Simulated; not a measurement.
```xyz
15
Lattice="3.498 0.000 0.000 -1.749 3.029 0.000 0.000 0.000 49.032" Properties=species:S:1:pos:R:3 subject="5-layer 2H-MoTe2 (2H stacking) in a perpendicular field" method="plane-wave DFT, PBE-D3(BJ), built-in PAW (and 1 further level or step)" program="unnamed code" settings_of_one_run="cutoff 420 eV, 18×18×1 k-mesh, Fermi-Dirac occupations, smearing width 0.02585 eV, 5 layers, stack 5-layer 2H-MoTe2 (2H stacking), PAW set soft 2" cost="6 runs, 52 min in all on 4 threads of Arm Neoverse V1, shared host (the runs of this entry)" notes="The program’s warnings: xc potential rough in thin density. Semilocal functionals give gaps that are too small, and excitons are not included. Spin-orbit coupling is left out, which matters for the bands of elements this heavy." gap_without_field="0.658 eV" ionisation_energy_upper_face="4.63 eV" electron_affinity_upper_face="3.97 eV" equivalent_conductor_thickness_atoms_held="31.6 Å"
Te    0.000    2.020    9.000
Mo    0.000    0.000   10.817
Te    0.000    2.020   12.636
Te    0.000    0.000   15.852
Mo    0.000    2.020   17.668
Te    0.000    0.000   19.485
Te    0.000    2.020   22.700
Mo    0.000    0.000   24.516
Te    0.000    2.020   26.333
Te    0.000    0.000   29.547
Mo    0.000    2.020   31.364
Te    0.000    0.000   33.180
Te    0.000    2.020   36.396
Mo    0.000    0.000   38.215
Te    0.000    2.020   40.032
```

[Logs are printed without paths, hosts, clocks, repeated set-up lines and the standing remarks that a program may print on its own settings, such as how far it seeks lower states.]

[Hosts, paths, dates, database ids (printed as entryN), source tags and the programs' standing remarks are cut or masked in the printed files.]

[Maps of the electrostatic potential energy from the program leave out the sawtooth potential of an applied field or a dipole correction, so their vacuum need not be flat; planar profiles and work functions include it.]
